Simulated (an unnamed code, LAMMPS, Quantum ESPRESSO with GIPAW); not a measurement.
# Si13B4O32: from melt to NMR spectrum, part 2 of 4

LAMMPS, the unnamed code and Quantum ESPRESSO with GIPAW; PBE.

So far: Melt and quench; Relaxing the model.

**2. Relaxing the model (continued)**

Level of this step: DFT, PBE, plane waves, PAW, scalar-relativistic, relaxation; PAW set soft_1 (unnamed code).

The steps of the relaxation (22 of 24):

```
step  energy less that of the first step (eV)  largest force component (eV/Å)  pressure (GPa)  volume (Å³)
   1                                   0.0000                          1.2836           -3.86       722.51
   2                                  -1.3205                          0.8672           -2.17       721.92
   3                                  -1.9658                          0.6703            0.34       714.96
   4                                  -2.4063                          0.3168            0.01       720.10
   5                                  -2.5379                          0.1587           -0.11       723.12
   6                                  -2.5980                          0.1963           -0.03       723.13
   8                                  -2.6551                          0.0983           -0.08       722.71
   9                                  -2.6345                          0.6530           -0.71       721.53
  10                                  -2.6789                          0.0460           -0.01       721.24
  11                                  -2.6965                          0.0602           -0.02       718.93
  12                                  -2.7101                          0.0552           -0.01       718.00
  13                                  -2.6824                          0.2513           -0.85       715.15
  14                                  -2.7207                          0.0337            0.01       715.98
  15                                  -2.7193                          0.1711           -0.27       715.04
  16                                  -2.7233                          0.0703            0.02       715.45
  17                                  -2.7237                          0.1611           -0.09       715.04
  19                                  -2.7261                          0.0182           -0.02       715.31
 20*                                  -2.8290                          0.0168            0.19       715.31
  21                                  -2.8275                          0.0737           -0.09       718.04
  22                                  -2.8386                          0.0557           -0.01       717.13
  23                                  -2.8403                          0.0145            0.00       716.94
 24*                                  -2.8448                          0.0144            0.01       716.94
```

Relaxation steps marked * repeat the geometry before them on a plane-wave basis chosen anew for their cell, so energy and pressure can jump there. Other such steps can lie between the rows shown. Relaxation steps 9, 13, 15, 17 were tried and not accepted.

```
     cell as run  before  after  change
           a (Å)   8.973  9.371  +4.4 %
           b (Å)   8.973  9.392  +4.7 %
           c (Å)   8.973  8.160  -9.1 %
           α (°)   90.00  89.58  -0.5 %
           β (°)   90.00  87.41  -2.9 %
           γ (°)   90.00  87.94  -2.3 %
volume (Å³/atom)   14.75  14.63  -0.8 %
```

The atoms that moved most (Å, as changes of fractional coordinates times the final cell):

```
atom      dx      dy      dz  length
 O37  -0.734  -0.158   0.584   0.951
 O25  -0.402   0.117   0.640   0.765
 O36  -0.484   0.306  -0.471   0.741
 O30  -0.051  -0.395  -0.608   0.727
 O41   0.314  -0.329   0.405   0.609
 O44  -0.470  -0.366   0.098   0.604
 O24   0.434  -0.268   0.195   0.547
 O18   0.209   0.498   0.056   0.543
```

**3. Electric field gradients**

Nuclei with spin above ½ feel the field gradient, which sets the width and offset of their lines. It is a ground-state property, so one SCF run gives it.

This step: DFT, PBE, plane waves, PAW, scalar-relativistic, field gradients; PAW set soft_1, on the relaxed atoms.

Input file input.yaml:

```yaml
crystal:
  lattice:
    - [9.36786075, 0.16837769, 0.19691458]
    - [0.16837769, 9.39009474, 0.03021334]
    - [0.19691458, 0.03021334, 8.15716409]
  atoms:
    - { symbol: Si, position: [0.00250489, 0.68233191, 0.93158722] }
    - { symbol: Si, position: [0.91570352, 0.37773052, 0.47917172] }
[... 41 atom lines left out ...]
    - { symbol: O, position: [0.40985455, 0.71802784, 0.67167765] }
    - { symbol: O, position: [0.96556182, 0.30720726, 0.6525217] }
    - { symbol: O, position: [0.86238146, 0.06639253, 0.37542167] }
    - { symbol: O, position: [0.5793384, 0.17725312, 0.57731548] }
    - { symbol: O, position: [0.043445, 0.08119521, 0.1581391] }
    - { symbol: O, position: [0.22228592, 0.19247668, 0.59126772] }
  symmetry: { detect: false }
kpoints:
  mp_grid: { grid: [2, 2, 2] }
scf:
  occupations: { method: fixed }
hamiltonian:
  xc: pbe
  pseudopotentials: { kind: paw, frozen_core: stored, paw: { folder: soft_1 } }
output:
  forces: true
  stress: true
  efg: { quadrupole_moments_barn: { B: 0.04059, O: -0.02558 } }
  write_density: true
  write_potential: true
  elf: true
  volumetric_format: npy
```

Run with:

```console
dft run input.yaml --threads 4 --pin off --max-ram 16384MiB --backend cpu --events-out ev --progress --plain --runs-dir out
```

Numbers of over 12 decimals in the logs are rounded to 6 here.

Output:

```text
[... set-up, SCF cycles and energies left out ...]
--- PAW observables at the nuclei: V_zz in 10²¹ V/m², potentials from the cell's mean, atoms counted from 1 ---
  atom   1  Si V_zz =    +0.685904   η = 0.8575   by run symmetry: not_imposed
            electrostatic potential = -1352.475130 V   contact ρ = none
  atom   2  Si V_zz =    +1.019007   η = 0.8543   by run symmetry: not_imposed
            electrostatic potential = -1352.517277 V   contact ρ = none
  atom   3  Si V_zz =    +0.410722   η = 0.9657   by run symmetry: not_imposed
            electrostatic potential = -1352.530434 V   contact ρ = none
  atom   4  Si V_zz =    +0.925101   η = 0.2890   by run symmetry: not_imposed
            electrostatic potential = -1352.461246 V   contact ρ = none
  atom   5  Si V_zz =    -1.064207   η = 0.6621   by run symmetry: not_imposed
            electrostatic potential = -1352.520076 V   contact ρ = none
  atom   6  Si V_zz =    +0.476298   η = 0.8581   by run symmetry: not_imposed
            electrostatic potential = -1352.496866 V   contact ρ = none
  atom   7  Si V_zz =    -0.999315   η = 0.5819   by run symmetry: not_imposed
            electrostatic potential = -1352.675846 V   contact ρ = none
  atom   8  Si V_zz =    -0.674836   η = 0.8919   by run symmetry: not_imposed
            electrostatic potential = -1352.573380 V   contact ρ = none
  atom   9  Si V_zz =    -0.931122   η = 0.6780   by run symmetry: not_imposed
            electrostatic potential = -1352.501811 V   contact ρ = none
  atom  10  Si V_zz =    +1.052926   η = 0.3159   by run symmetry: not_imposed
            electrostatic potential = -1352.497413 V   contact ρ = none
  atom  11  Si V_zz =    +1.579986   η = 0.9297   by run symmetry: not_imposed
            electrostatic potential = -1352.640616 V   contact ρ = none
  atom  12  Si V_zz =    -0.688723   η = 0.1896   by run symmetry: not_imposed
            electrostatic potential = -1352.293495 V   contact ρ = none
  atom  13  Si V_zz =    -0.400230   η = 0.8954   by run symmetry: not_imposed
            electrostatic potential = -1352.484011 V   contact ρ = none
  atom  14  B  V_zz =    +2.312483   η = 0.1495   by run symmetry: not_imposed   C_q = +2.2696 MHz
            electrostatic potential = -317.722170 V   contact ρ = none
  atom  15  B  V_zz =    +2.461218   η = 0.0740   by run symmetry: not_imposed   C_q = +2.4156 MHz
            electrostatic potential = -317.936873 V   contact ρ = none
  atom  16  B  V_zz =    +2.317928   η = 0.1750   by run symmetry: not_imposed   C_q = +2.2750 MHz
            electrostatic potential = -317.744238 V   contact ρ = none
  atom  17  B  V_zz =    +2.344862   η = 0.0241   by run symmetry: not_imposed   C_q = +2.3014 MHz
            electrostatic potential = -317.755542 V   contact ρ = none
  atom  18  O  V_zz =   +10.563188   η = 0.0656   by run symmetry: not_imposed   C_q = -6.5336 MHz
            electrostatic potential = -617.325961 V   contact ρ = none
  atom  19  O  V_zz =    +9.884216   η = 0.3349   by run symmetry: not_imposed   C_q = -6.1136 MHz
            electrostatic potential = -617.217760 V   contact ρ = none
  atom  20  O  V_zz =    +9.707423   η = 0.2513   by run symmetry: not_imposed   C_q = -6.0043 MHz
            electrostatic potential = -617.375044 V   contact ρ = none
  atom  21  O  V_zz =   +11.183784   η = 0.0620   by run symmetry: not_imposed   C_q = -6.9174 MHz
            electrostatic potential = -617.094343 V   contact ρ = none
  atom  22  O  V_zz =   +10.368445   η = 0.1007   by run symmetry: not_imposed   C_q = -6.4131 MHz
            electrostatic potential = -617.254808 V   contact ρ = none
  atom  23  O  V_zz =    +9.276947   η = 0.3188   by run symmetry: not_imposed   C_q = -5.7380 MHz
            electrostatic potential = -617.244351 V   contact ρ = none
  atom  24  O  V_zz =   +10.516003   η = 0.3629   by run symmetry: not_imposed   C_q = -6.5044 MHz
            electrostatic potential = -617.094582 V   contact ρ = none
  atom  25  O  V_zz =    +9.985457   η = 0.2104   by run symmetry: not_imposed   C_q = -6.1762 MHz
[...]
atom  26  O  V_zz =   +10.576402   η = 0.0851   by run symmetry: not_imposed   C_q = -6.5417 MHz
[...]
atom  27  O  V_zz =    +9.990980   η = 0.2874   by run symmetry: not_imposed   C_q = -6.1796 MHz
[...]
atom  28  O  V_zz =   +11.751501   η = 0.5323   by run symmetry: not_imposed   C_q = -7.2686 MHz
[...]
atom  29  O  V_zz =   +10.258919   η = 0.1259   by run symmetry: not_imposed   C_q = -6.3454 MHz
[...]
atom  30  O  V_zz =    +9.620947   η = 0.2247   by run symmetry: not_imposed   C_q = -5.9508 MHz
[...]
atom  31  O  V_zz =   +11.031937   η = 0.0459   by run symmetry: not_imposed   C_q = -6.8235 MHz
[...]
atom  32  O  V_zz =    +9.839478   η = 0.7980   by run symmetry: not_imposed   C_q = -6.0859 MHz
[...]
atom  33  O  V_zz =   +10.665036   η = 0.0581   by run symmetry: not_imposed   C_q = -6.5966 MHz
[...]
atom  34  O  V_zz =   +10.449510   η = 0.1319   by run symmetry: not_imposed   C_q = -6.4632 MHz
[...]
atom  35  O  V_zz =   +10.369395   η = 0.0777   by run symmetry: not_imposed   C_q = -6.4137 MHz
[...]
atom  36  O  V_zz =    +8.833647   η = 0.4405   by run symmetry: not_imposed   C_q = -5.4638 MHz
[...]
atom  37  O  V_zz =   +11.038148   η = 0.3896   by run symmetry: not_imposed   C_q = -6.8273 MHz
[...]
atom  38  O  V_zz =   +11.609715   η = 0.5124   by run symmetry: not_imposed   C_q = -7.1809 MHz
[...]
atom  39  O  V_zz =    +9.922752   η = 0.2209   by run symmetry: not_imposed   C_q = -6.1374 MHz
[...]
atom  40  O  V_zz =   +11.045552   η = 0.0584   by run symmetry: not_imposed   C_q = -6.8319 MHz
[...]
atom  41  O  V_zz =   +10.695196   η = 0.0630   by run symmetry: not_imposed   C_q = -6.6152 MHz
[...]
atom  42  O  V_zz =   +10.477785   η = 0.1003   by run symmetry: not_imposed   C_q = -6.4807 MHz
            electrostatic potential = -617.202691 V   contact ρ = none
  atom  43  O  V_zz =   +10.149645   η = 0.3425   by run symmetry: not_imposed   C_q = -6.2778 MHz
            electrostatic potential = -617.128160 V   contact ρ = none
  atom  44  O  V_zz =   +10.371782   η = 0.1676   by run symmetry: not_imposed   C_q = -6.4152 MHz
            electrostatic potential = -617.228877 V   contact ρ = none
  atom  45  O  V_zz =    +9.902131   η = 0.1774   by run symmetry: not_imposed   C_q = -6.1247 MHz
            electrostatic potential = -617.169846 V   contact ρ = none
  atom  46  O  V_zz =   +10.874453   η = 0.4307   by run symmetry: not_imposed   C_q = -6.7261 MHz
            electrostatic potential = -617.040562 V   contact ρ = none
  atom  47  O  V_zz =   +11.546969   η = 0.5813   by run symmetry: not_imposed   C_q = -7.1421 MHz
            electrostatic potential = -617.046038 V   contact ρ = none
  atom  48  O  V_zz =   +11.837241   η = 0.4977   by run symmetry: not_imposed   C_q = -7.3216 MHz
            electrostatic potential = -617.011190 V   contact ρ = none
  atom  49  O  V_zz =   +10.609395   η = 0.4883   by run symmetry: not_imposed   C_q = -6.5621 MHz
            electrostatic potential = -617.078675 V   contact ρ = none
--- Band table (eV; the first three rows and the last of 8) ---
[...]
```

It took 36 s on 4 threads of Arm Neoverse V1, shared host; peak memory 2.8 GiB.

The largest coupling is 7.3 MHz, on O48 (bridging B-O-Si).

**4. Ground state in pw.x**

The magnetic response is built on the occupied wave functions of its own program, converged tightly since errors pass straight into the currents. One k-point at (¼, ¼, ¼) stands for the zone, which converges faster than Γ at the same cost.

A patched development version of Quantum ESPRESSO. The PAW files were made with ld1.x from the pslibrary 1.0.0 recipes, with GIPAW reconstruction switched on.

Input file scf.in:

```
&control
  calculation = 'scf'
  prefix = 'x'
  outdir = './tmp/'
  pseudo_dir = './'
/
&system
  ibrav = 0
  nat = 49
  ntyp = 3
  ecutwfc = 50
  ecutrho = 330
  nbnd = 128
  nosym = .true.
/
&electrons
  conv_thr = 1.0d-09
  mixing_beta = 0.7
  electron_maxstep = 100
/
ATOMIC_SPECIES
  Si 28.085 Si.pbe-n-kjpaw_psl.1.0.0-gipaw.UPF
  B 10.810 B.pbe-n-kjpaw_psl.1.0.0-gipaw.UPF
  O 15.999 O.pbe-n-kjpaw_psl.1.0.0-gipaw.UPF
CELL_PARAMETERS angstrom
  9.36786075 0.16837769 0.19691458
  0.16837769 9.39009474 0.03021334
  0.19691458 0.03021334 8.15716409
ATOMIC_POSITIONS crystal
  Si 0.00250489 0.68233191 0.93158722
  Si 0.91570352 0.37773052 0.47917172
  Si 0.47233905 0.57278417 0.75815988
  Si 0.58136887 0.33821505 0.50479543
  Si 0.22639566 0.45188534 0.99368057
  Si 0.80274123 0.91687992 0.44767883
  Si 0.57698252 0.79189427 0.21812204
  Si 0.03537939 0.67745637 0.54162501
  Si 0.10279108 0.23065126 0.73717254
  Si 0.33929895 0.78376069 0.50714999
  Si 0.39089737 0.26222619 0.22441531
  Si 0.10261330 -0.00071509 0.99271928
  Si 0.44406382 0.03106462 0.98371472
  B 0.59866034 0.05319881 0.66347323
  B 0.69231422 0.63535586 0.96524378
  B 0.96061332 0.14125911 0.28307338
  B 0.28354100 0.09007088 0.48941333
  O 0.53312769 0.92061195 0.09595941
  O 0.97719059 0.28197255 0.32168930
  O 0.09730469 0.56815849 0.03590072
  O 0.27676814 -0.01145657 0.98549759
  O 0.48614331 0.44484726 0.62498525
  O 0.04776067 0.08835624 0.83302825
  O 0.32931522 0.12845798 0.33371757
  O 0.26961493 0.37836953 0.16733341
  O 0.74281724 0.39289574 0.48369729
  O 0.63301411 0.59883508 0.82134120
  O 0.51524774 0.02649718 0.80028816
  O 0.71936657 0.83463404 0.30956328
  O 0.19546044 0.70270277 0.46485755
  O 0.03748854 0.84215174 -0.01144085
  O 0.60789834 0.65019594 0.10715732
  O 0.93512942 0.81691855 0.50492986
  O 0.97710694 0.53640928 0.45719324
  O 0.04476921 0.65674766 0.73853244
  O 0.46187866 0.19090918 0.05609936
  O 0.29852564 0.95173781 0.54250318
  O 0.83515568 0.65617997 0.97032017
  O 0.51101885 0.33977974 0.32597269
  O 0.17309201 0.33363659 0.86702542
  O 0.36416016 0.52967501 0.90967364
  O 0.44940785 0.75983334 0.35095356
  O 0.69603267 0.94952946 0.60846043
  O 0.40985455 0.71802784 0.67167765
  O 0.96556182 0.30720726 0.65252170
  O 0.86238146 0.06639253 0.37542167
  O 0.57933840 0.17725312 0.57731548
  O 0.04344500 0.08119521 0.15813910
  O 0.22228592 0.19247668 0.59126772
K_POINTS crystal
  1
  0.25 0.25 0.25 1
```

Run with:

```console
mpirun -np 4 pw.x -in scf.in > scf.out
```

Output:

```text
bravais-lattice index     =            0
     lattice parameter (alat)  =      17.7095  a.u.
     unit-cell volume          =    4838.1768 (a.u.)^3
     number of atoms/cell      =           49
     number of atomic types    =            3
     number of electrons       =       256.00
     number of Kohn-Sham states=          128
     kinetic-energy cutoff     =      50.0000  Ry
     charge density cutoff     =     330.0000  Ry
     scf convergence threshold =      1.0E-09
     mixing beta               =       0.7000
     number of iterations used =            8  plain     mixing
     Exchange-correlation= SLA-PW-PBX-PBC
                           (   1   4   3   4   0   0   0)
[...]
Si                4.00    28.08500     Si( 1.00)
     B                 3.00    10.81000     B ( 1.00)
     O                 6.00    15.99900     O ( 1.00)

     No symmetry found
[...]
number of k points=     1
[...]
Dense  grid:   489825 G-vectors     FFT dimensions: ( 108, 108,  90)

     Smooth grid:   231029 G-vectors     FFT dimensions: (  80,  80,  72)

     Check: negative core charge=   -0.000003

     Initial potential from superposition of free atoms

     starting charge     255.9916, renormalised to     256.0000
     Starting wfcs are  196 randomized atomic wfcs

     Self-consistent Calculation

     iteration #  1     ecut=    50.00 Ry     beta= 0.70
     Davidson diagonalization with overlap
     ethr =  1.00E-02,  avg # of iterations =  2.0

     negative rho (up, down):  4.360E-05 0.000E+00

     total energy              =   -1981.45966496 Ry
     estimated scf accuracy    <      14.85400830 Ry

     iteration #  2     ecut=    50.00 Ry     beta= 0.70
     Davidson diagonalization with overlap
     ethr =  5.80E-03,  avg # of iterations =  8.0

     negative rho (up, down):  5.118E-04 0.000E+00

     total energy              =   -1990.45203160 Ry
     estimated scf accuracy    <       4.24666218 Ry

     iteration #  3     ecut=    50.00 Ry     beta= 0.70
     Davidson diagonalization with overlap
     ethr =  1.66E-03,  avg # of iterations =  5.0

     negative rho (up, down):  4.736E-05 0.000E+00

     total energy              =   -1990.58177808 Ry
     estimated scf accuracy    <       1.59572973 Ry

     iteration #  4     ecut=    50.00 Ry     beta= 0.70
     Davidson diagonalization with overlap
     ethr =  6.23E-04,  avg # of iterations =  5.0

     negative rho (up, down):  8.088E-05 0.000E+00

     total energy              =   -1991.40800705 Ry
     estimated scf accuracy    <       0.04750030 Ry

     iteration #  5     ecut=    50.00 Ry     beta= 0.70
     Davidson diagonalization with overlap
     ethr =  1.86E-05,  avg # of iterations = 10.0

     negative rho (up, down):  9.920E-05 0.000E+00

     total energy              =   -1991.56895401 Ry
     estimated scf accuracy    <       0.02590443 Ry

     iteration #  6     ecut=    50.00 Ry     beta= 0.70
     Davidson diagonalization with overlap
     ethr =  1.01E-05,  avg # of iterations =  2.0

     negative rho (up, down):  1.279E-04 0.000E+00

     total energy              =   -1991.56899956 Ry
     estimated scf accuracy    <       0.00796775 Ry

[...]
total energy              =   -1991.57393283 Ry
[...]
iteration # 29     ecut=    50.00 Ry     beta= 0.70
     Davidson diagonalization with overlap
     ethr =  8.92E-13,  avg # of iterations =  5.0

     negative rho (up, down):  1.302E-04 0.000E+00

     total energy              =   -1991.57393283 Ry
     estimated scf accuracy    <          5.1E-09 Ry

     iteration # 30     ecut=    50.00 Ry     beta= 0.70
     Davidson diagonalization with overlap
     ethr =  8.92E-13,  avg # of iterations =  2.0

     negative rho (up, down):  1.302E-04 0.000E+00

     total energy              =   -1991.57393283 Ry
     estimated scf accuracy    <          2.8E-09 Ry

     iteration # 31     ecut=    50.00 Ry     beta= 0.70
     Davidson diagonalization with overlap
     ethr =  8.92E-13,  avg # of iterations =  5.0

     negative rho (up, down):  1.302E-04 0.000E+00

     End of self-consistent calculation
     [one-electron energies left out]

!    total energy              =   -1991.57393283 Ry
     total all-electron energy =    -12561.127945 Ry
     estimated scf accuracy    <          7.4E-11 Ry

     The total energy is the sum of the following terms:
     one-electron contribution =    -831.19809076 Ry
     hartree contribution      =     543.75369575 Ry
     xc contribution           =    -336.22808809 Ry
     ewald contribution        =    -578.41291008 Ry
     one-center paw contrib.   =    -789.48853965 Ry

     convergence has been achieved in  31 iterations
[...]
JOB DONE.
```

(Continued in part 3 of 4.)

[Banner, clock, file and message-heading lines were taken out of the pw.x and gipaw.x logs.]

[Logs are printed without paths, hosts, clocks, repeated set-up lines and the standing remarks that a program may print on its own settings, such as how far it seeks lower states.]

[Hosts, paths, dates, database ids (printed as entryN), source tags and the programs' standing remarks are cut or masked in the printed files.]

[Where a shifted k mesh is named, it is that of the shielding runs; field gradients and relaxations by the unnamed code can have run on the unshifted mesh.]

[This study's Quantum ESPRESSO runs used a patched development version (8.0dev).]
